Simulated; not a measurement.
**CdF2 (model cell, started as CdI2 type): phonons and vibrational spectra**

Aim: the vibrations of CdF2 (model cell, started as CdI2 type), their spectra, and whether the structure is stable.

Calculated with an electronic-structure code; DFT LDA, scalar-relativistic, plane waves, PAW.

This is a report of a sequence of runs, with most program output left out.

The structure was built from a prototype and need not be the compound's stable phase.

### 1. Starting point

The structure is trigonal, space group P-3m1 (No. 164). The conventional cell has a = 3.306 Å, b = 3.306 Å, c = 5.356 Å, α = 90.00°, β = 90.00°, γ = 120.00°. Cd has 6 F at 2.33 Å nearest. Nearest to F lie 3 Cd at 2.33 Å. Farther neighbours and most contacts between anions are not listed.

### 2. Coarse relaxation

A rough relaxation comes first, because large forces or stress need no tight tolerances yet.

The input, input.yaml:

```yaml
crystal:
  lattice:
    - [3.306, 0.0, 0.0]
    - [-1.653, 2.86308, 0.0]
    - [0.0, 0.0, 5.35572]
  atoms:
    - { symbol: Cd, position: [0.0, 0.0, 0.0] }
    - { symbol: F, position: [0.333333, 0.666667, 0.25] }
    - { symbol: F, position: [0.666667, 0.333333, 0.75] }
kpoints:
  mp_grid: { grid: [9, 9, 4] }
hamiltonian:
  xc: lda
scf:
  occupations: { method: gaussian, width: 0.1 }
output:
  forces: true
  stress: true
  eigenvalues: true
relax:
  adjacent_minimum: "off"
  f_tol: 0.05
  max_steps: 80
  cell: { stress_tol: 0.5 }
```

On the command line:

```
$ dft run input.yaml --threads 4 --pin off --max-ram 7168MiB --backend cpu --events-out ev --progress --plain --runs-dir out
```

Wall time 7.8 s (4 threads of Arm Neoverse V2, shared host); peak memory 0.34 GiB.

The steps of the relaxation:

| step | energy less that of the first step (eV) | largest force component (eV/Å) | pressure (GPa) | volume (Å³) |
| --- | --- | --- | --- | --- |
| 1 | 0.0000 | 1.7568 | -9.58 | 50.69 |
| 2 | -0.5081 | 0.3802 | -0.63 | 49.86 |
| 3 | -0.5491 | 0.0670 | -0.35 | 51.45 |
| 4 | -0.5542 | 0.0013 | -0.20 | 51.08 |
| 5 | -0.5660 | 0.0645 | -0.04 | 49.55 |
| 6 | -0.5863 | 0.1091 | 0.16 | 47.01 |
| 7 | -0.6077 | 0.1570 | 0.51 | 44.46 |
| 8 | -0.6297 | 0.1152 | 0.69 | 41.81 |
| 9 | -0.6301 | 0.0581 | -0.49 | 42.01 |
| 10 | -0.6320 | 0.0013 | 0.06 | 41.75 |
| 11* | -0.6325 | 0.0024 | -0.07 | 41.75 |
| 12 | -0.6425 | 0.0308 | 0.92 | 39.43 |
| 13 | -0.6391 | 0.0095 | -0.53 | 41.05 |
| 14 | -0.6402 | 0.0010 | -0.05 | 40.93 |
| 15* | -0.6369 | 0.0007 | -0.19 | 40.93 |

Relaxation steps marked * repeat the geometry before them on a plane-wave basis chosen anew for their cell, so energy and pressure can jump there. Relaxation step 12 was tried and not accepted.

The run keeps the 12 symmetry operations that it works with, so distortions that break them were not tested.

| cell as run | before | after | change |
| --- | --- | --- | --- |
| a (Å) | 3.306 | 3.450 | +4.4 % |
| b (Å) | 3.306 | 3.450 | +4.4 % |
| c (Å) | 5.356 | 3.970 | -25.9 % |
| volume (Å³/atom) | 16.90 | 13.64 | -19.3 % |

The atoms that moved most (Å, as changes of fractional coordinates times the final cell):

| atom | dx | dy | dz | length |
| --- | --- | --- | --- | --- |
| F3 | 0.000 | 0.000 | 0.024 | 0.024 |
| F2 | 0.000 | 0.000 | -0.024 | 0.024 |

The relaxed structure:

```xyz
3
Lattice="3.4501 0.0000 0.0000 -1.7250 2.9878 0.0000 0.0000 0.0000 3.9702" Properties=species:S:1:pos:R:3 pbc="T T T"
Cd    0.0000    0.0000    0.0000
F     0.0000    1.9919    0.9688
F     1.7250    0.9959    3.0014
```

A gap read on the k-mesh alone can miss the band edges.

Numbers from this step:

| Item | Value |
| --- | --- |
| pressure | -0.1934 GPa |
| gap on the k-mesh | 2.832 eV |
| volume per atom | 13.64 Å³ |
| direct gap on mesh | 3.053 eV |

In this step the volume went from 16.90 to 13.64 Å³/atom.

### 3. Relaxation

The cell and atoms are relaxed, since residual forces and stress would shift the frequencies.

The input, input.yaml:

```yaml
crystal:
  lattice:
    - [3.450055937, 0.0, 0.0]
    - [-1.7250279685, 2.9878360859, 0.0]
    - [0.0, 0.0, 3.9701871166]
  atoms:
    - { symbol: Cd, position: [0.0, 0.0, 0.0] }
    - { symbol: F, position: [0.3333333333, 0.6666666667, 0.2440177993] }
    - { symbol: F, position: [0.6666666667, 0.3333333333, 0.7559822007] }
kpoints:
  mp_grid: { grid: [9, 9, 6] }
hamiltonian:
  xc: lda
scf:
  occupations: { method: gaussian, width: 0.02 }
output:
  forces: true
  stress: true
  eigenvalues: true
relax:
  adjacent_minimum: "off"
  f_tol: 0.005
  max_steps: 80
  cell: { stress_tol: 0.05 }
```

Elapsed: 4.5 s, on 4 threads; peak memory 0.35 GiB; 16 s of CPU time.

The steps of the relaxation:

| step | energy less that of the first step (eV) | largest force component (eV/Å) | pressure (GPa) | volume (Å³) |
| --- | --- | --- | --- | --- |
| 1 | 0.0000 | 0.0006 | -0.19 | 40.93 |
| 2 | -0.0018 | 0.0022 | 0.01 | 40.66 |
| 3 | -0.0024 | 0.0016 | 0.02 | 40.57 |
| 4* | -0.0006 | 0.0016 | -0.05 | 40.57 |
| 5 | -0.0016 | 0.0026 | -0.01 | 40.42 |
| 6* | -0.0006 | 0.0026 | -0.03 | 40.42 |
| 7 | -0.0009 | 0.0012 | 0.00 | 40.37 |
| 8* | -0.0006 | 0.0013 | 0.00 | 40.37 |

Relaxation steps marked * repeat the geometry before them on a plane-wave basis chosen anew for their cell, so energy and pressure can jump there.

Forces are held to the 12 operations that the run works with; a distortion that breaks them can't arise in this run.

| conventional cell, symmetrised | before | after | change |
| --- | --- | --- | --- |
| a (Å) | 3.450 | 3.454 | +0.1 % |
| b (Å) | 3.450 | 3.454 | +0.1 % |
| c (Å) | 3.970 | 3.908 | -1.6 % |
| volume (Å³/atom) | 13.64 | 13.46 | -1.3 % |

Final coordinates:

```xyz
3
Lattice="3.4539 0.0000 0.0000 -1.7270 2.9912 0.0000 0.0000 0.0000 3.9079" Properties=species:S:1:pos:R:3 pbc="T T T"
Cd    0.0000    0.0000    0.0000
F     0.0000    1.9941    0.9634
F     1.7270    0.9971    2.9446
```

Numbers from this step:

| Property | Result |
| --- | --- |
| pressure | -0.003207 GPa |
| gap on the k-mesh | 2.798 eV |
| volume per atom | 13.46 Å³ |
| direct gap on mesh | 3.044 eV |

In this step the volume went from 13.64 to 13.46 Å³/atom.

### 4. Relaxing to small forces for the phonons

Phonons need a cell at rest on their own settings, so the relaxation is repeated with tight tolerances on forces and stress, using the mesh and the filling of the phonon run that follows.

The input, input.yaml:

```yaml
crystal:
  lattice:
    - [3.4539370217, 0.0, 0.0]
    - [-1.7269685108, 2.9911972038, 0.0]
    - [0.0, 0.0, 3.9079223526]
  atoms:
    - { symbol: Cd, position: [0.0, 0.0, 0.0] }
    - { symbol: F, position: [0.3333333333, 0.6666666667, 0.2465157039] }
    - { symbol: F, position: [0.6666666667, 0.3333333333, 0.7534842961] }
kpoints:
  mp_grid: { grid: [9, 9, 8] }
hamiltonian:
  xc: lda
scf:
  occupations: { method: fixed }
output:
  forces: true
  stress: true
  eigenvalues: true
  write_density: true
  write_potential: true
  elf: true
  volumetric_format: npy
relax:
  adjacent_minimum: "off"
  f_tol: 0.001
  max_steps: 60
  cell: { stress_tol: 0.01 }
```

Elapsed: 4.2 s, on 4 threads; peak memory 0.37 GiB; 15 s of CPU time.

Relaxation path:

| step | energy less that of the first step (eV) | largest force component (eV/Å) | pressure (GPa) | volume (Å³) |
| --- | --- | --- | --- | --- |
| 1 | 0.0000 | 0.0013 | 0.00 | 40.37 |
| 2 | -0.0002 | 0.0002 | 0.00 | 40.34 |
| 3 | -0.0002 | 0.0004 | 0.00 | 40.33 |
| 4* | 0.0000 | 0.0005 | -0.01 | 40.33 |
| 5 | 0.0000 | 0.0000 | 0.00 | 40.34 |
| 6* | 0.0000 | 0.0000 | 0.00 | 40.34 |

Relaxation steps marked * repeat the geometry before them on a plane-wave basis chosen anew for their cell, so energy and pressure can jump there.

Forces are held to the 12 operations that the run works with; a distortion that breaks them can't arise in this run.

| conventional cell, symmetrised | before | after | change |
| --- | --- | --- | --- |
| a (Å) | 3.454 | 3.454 | +0.0 % |
| b (Å) | 3.454 | 3.454 | +0.0 % |
| c (Å) | 3.908 | 3.904 | -0.1 % |
| volume (Å³/atom) | 13.46 | 13.45 | -0.1 % |

The relaxed structure:

```xyz
3
Lattice="3.4542 0.0000 0.0000 -1.7271 2.9914 0.0000 0.0000 0.0000 3.9036" Properties=species:S:1:pos:R:3 pbc="T T T"
Cd    0.0000    0.0000    0.0000
F     0.0000    1.9943    0.9632
F     1.7271    0.9971    2.9404
```

This step gave:

```
pressure          : 0.002436 GPa
gap on the k-mesh : 2.795 eV
volume per atom   : 13.45 Å³
```

ELF in the ac plane at fractional y = 0.333, with atoms of F within 0.2 Å of it. It is the smooth field of the valence electrons, not physical close to the nuclei.

Values, 15 rows by 14 columns, each cell a mean:
```
0.10 0.16 0.19 0.17 0.12 0.09 0.17 0.48 0.68 0.74 0.72 0.57 0.30 0.11
0.09 0.12 0.15 0.14 0.10 0.12 0.36 0.72 0.78 0.77 0.78 0.75 0.54 0.21
0.09 0.09 0.10 0.10 0.09 0.21 0.56 0.79 0.73 0.60 0.67 0.78 0.70 0.37
0.13 0.06 0.06 0.06 0.09 0.30 0.65 0.80 0.68 0.50 0.59 0.78 0.76 0.49
0.13 0.04 0.03 0.03 0.08 0.30 0.63 0.80 0.78 0.72 0.75 0.81 0.74 0.48
0.07 0.02 0.01 0.02 0.05 0.20 0.50 0.75 0.82 0.83 0.82 0.78 0.63 0.34
0.02 0.02 0.02 0.02 0.02 0.05 0.19 0.49 0.65 0.71 0.69 0.56 0.33 0.11
0.03 0.05 0.07 0.06 0.03 0.02 0.04 0.16 0.31 0.40 0.37 0.22 0.09 0.03
0.07 0.15 0.20 0.18 0.10 0.04 0.02 0.03 0.06 0.09 0.08 0.04 0.02 0.02
0.16 0.25 0.30 0.28 0.20 0.10 0.04 0.01 0.01 0.01 0.01 0.01 0.02 0.06
0.16 0.23 0.27 0.25 0.19 0.12 0.06 0.02 0.01 0.01 0.01 0.02 0.04 0.08
0.12 0.15 0.17 0.16 0.13 0.09 0.06 0.03 0.02 0.01 0.01 0.02 0.04 0.07
0.09 0.10 0.10 0.10 0.09 0.08 0.06 0.04 0.03 0.04 0.04 0.03 0.05 0.07
0.09 0.11 0.13 0.12 0.10 0.08 0.06 0.06 0.10 0.14 0.12 0.07 0.06 0.07
0.11 0.15 0.17 0.16 0.13 0.09 0.08 0.16 0.32 0.41 0.38 0.22 0.10 0.07
```
Columns run along a (3.5 Å), rows up along c (3.9 Å). Atoms in or near the plane, at fractional coordinates: F at (0.67, 0.75).

Valence density in the ac plane at fractional y = 0.333, with atoms of F within 0.2 Å of it. It is the smooth field of the valence electrons, not physical close to the nuclei.

Ten steps, logarithmic in the rise over the least value, from '0' (0 e/Å³) to '9' (13 e/Å³), each cell a mean:
```
22332223444322
22222235677532
11111236899753
10001236999753
10000136898642
00000124566531
00000012333210
00000000111100
00110000000000
11111000000000
12221100000000
12222100000001
22322110000001
23332111111111
23332211222111
```
Columns run along a (3.5 Å), rows up along c (3.9 Å). Atoms in or near the plane, at fractional coordinates: F at (0.67, 0.75).

Electrostatic potential energy in the ac plane at fractional y = 0.333, with atoms of F within 0.2 Å of it. With pseudopotentials it is smooth inside the atoms' cores, unlike the true potential.

Ten even steps from '_' (-32 eV) to '@' (14 eV), each cell a mean:
```
%%##**####%%%%@@%%####%%@@%%
%%%%####%%%%@@**--..::++%%%%
%%%%%%%%%%@@%%--______::**@@
@@@@@@@@@@@@%%::______..**@@
@@@@@@@@@@@@@@==..____--##@@
@@@@@@@@@@@@@@%%++--==##@@@@
@@@@@@@@@@@@@@@@@@@@@@@@@@@@
@@@@@@@@@@@@@@@@@@@@@@@@@@@@
@@@@@@@@@@@@@@@@@@@@@@@@@@@@
@@@@@@@@@@@@@@@@@@@@@@@@@@@@
@@@@@@@@@@@@@@@@@@@@@@@@@@@@
@@%%%%%%%%@@@@@@@@@@@@@@@@@@
%%%%##%%%%%%@@@@@@@@@@@@@@@@
%%########%%@@@@@@@@@@@@@@%%
####****##%%%%@@@@@@@@@@@@%%
```
Columns run along a (3.5 Å; values clipped at the 3rd and 97th percentile), rows up along c (3.9 Å). Atoms in or near the plane, at fractional coordinates: F at (0.67, 0.75).

The largest force component left is 0.040 meV/Å and the pressure is 0.002 GPa, within the tolerances set. The cell now holds 13.45 Å³/atom.

### 5. Zone-centre response

The zone centre comes first: it holds the modes that light can see, as far as symmetry allows. The response to a homogeneous field gives the Born charges and the dielectric tensor, and its change with displacement the Raman tensors.

The input, input.yaml:

```yaml
crystal:
  lattice:
    - [3.4541893859, 0.0, 0.0]
    - [-1.7270946929, 2.9914157577, 0.0]
    - [0.0, 0.0, 3.9035812096]
  atoms:
    - { symbol: Cd, position: [0.0, 0.0, 0.0] }
    - { symbol: F, position: [0.3333333333, 0.6666666667, 0.246741678] }
    - { symbol: F, position: [0.6666666667, 0.3333333333, 0.753258322] }
kpoints:
  mp_grid: { grid: [9, 9, 8] }
hamiltonian:
  xc: lda
scf:
  occupations: { method: fixed }
output:
  eigenvalues: true
phonons:
  method: dfpt
  dielectric: true
  rigid_motions: translations
  raman: true
```

The job ended after 4.9 min (4 threads; peak memory 2.3 GiB).

Numbers from this step:

```
sum-rule residual before enforcement                    : 4.05e-5 eV/Å²
miss of the charge sum rule                             : 3.70e-5 e
point group                                             : -3m
highest optical mode at the zone centre (no LO-TO term) : 321.7 cm⁻¹
lowest optical zone-centre mode                         : 220.9 cm⁻¹
mean high-frequency dielectric constant                 : 2.824
largest Born charge (third of the trace)                : 2.297 e
mean static dielectric constant                         : 5.956
top of the zone-centre spectrum with the field          : 424.3 cm⁻¹
```

Without the LO-TO term. Patterns of degenerate modes are one choice out of their space. Modes at Γ, with each element's share of the kinetic energy:

| mode | frequency (cm⁻¹) | symmetry | Cd % | F % |
| --- | --- | --- | --- | --- |
| 1 | 0.0 | acoustic | 75 | 25 |
| 2 | 0.0 | acoustic | 75 | 25 |
| 3 | 0.0 | acoustic | 75 | 25 |
| 4 | 220.9 | A2u | 25 | 75 |
| 5 | 275.7 | Eg | 0 | 100 |
| 6 | 275.7 | Eg | 0 | 100 |
| 7 | 291.1 | Eu | 25 | 75 |
| 8 | 291.1 | Eu | 25 | 75 |
| 9 | 321.7 | A1g | 0 | 100 |

Displacements in mode 4 (220.9 cm⁻¹), the largest set to 1:
```
Cd1  0.00  0.00 -0.34
F2   0.00  0.00  1.00
F3   0.00  0.00  1.00
```

Displacements in mode 9 (321.7 cm⁻¹), the largest set to 1:
```
Cd1  0.00  0.00  0.00
F2   0.00  0.00 -1.00
F3   0.00  0.00  1.00
```

Optical modes at the zone centre, without and with the macroscopic field of the longitudinal modes; each column is sorted by frequency, so a row need not hold one and the same mode. Modes with and without the field, by row:

| rank among optical modes | no field (cm⁻¹) | q along (1, 0, 0) (cm⁻¹) | q along (0, 0, 1) (cm⁻¹) |
| --- | --- | --- | --- |
| 1 | 220.9 | 220.9 | 275.7 |
| 2 | 275.7 | 275.7 | 275.7 |
| 3 | 275.7 | 275.7 | 291.1 |
| 4 | 291.1 | 291.1 | 291.1 |
| 5 | 291.1 | 321.7 | 317.8 |
| 6 | 321.7 | 424.3 | 321.7 |

Born charge (rows field, columns displacement) (e), principal values of the symmetric part by kind of site:

| atom | atoms with these values | low | middle | high | mean |
| --- | --- | --- | --- | --- | --- |
| Cd1 | 1 | 1.74 | 2.57 | 2.57 | 2.30 |
| F2 | 2 | -1.29 | -1.29 | -0.87 | -1.15 |

In full for Cd1:

```
2.57 0.00 0.00
0.00 2.57 0.00
0.00 0.00 1.74
```

High-frequency dielectric tensor:

```
2.99 0.00 0.00
0.00 2.99 0.00
0.00 0.00 2.50
```

Static dielectric tensor (ions relaxed, fixed cell):

```
6.34 0.00 0.00
0.00 6.34 0.00
0.00 0.00 5.18
```

Transverse modes. Infrared lines, with heights relative to the strongest:

| position (cm⁻¹) | label | relative intensity |
| --- | --- | --- |
| 221 | A2u | 23 |
| 276 | Eg | 0.0 |
| 291 | Eu | 100 |
| 322 | A1g | 0.0 |

Activity x (w_L - w)^4 (n + 1)/w, 532 nm, 300 K; modes without the macroscopic field alone. Lines of the Raman spectrum (strongest = 100):

| position (cm⁻¹) | label | relative intensity |
| --- | --- | --- |
| 221 | A2u | 0.0 |
| 276 | Eg | 22 |
| 291 | Eu | 0.0 |
| 322 | A1g | 100 |

Before it was imposed, the acoustic sum rule was missed by 4.1e-5 eV/Å² and the charge sum rule by 3.7e-5 e. Small misses are needed for a sound result but don't prove that mesh and cutoff are converged. The lowest optical mode is real, 221 cm⁻¹.

(Part 1 of 2 ends here.)

[Logs are printed without paths, hosts, clocks, repeated set-up lines and the standing remarks that a program may print on its own settings, such as how far it seeks lower states.]

[Hosts, paths, dates, database ids (printed as entryN), source tags and the programs' standing remarks are cut or masked in the printed files.]
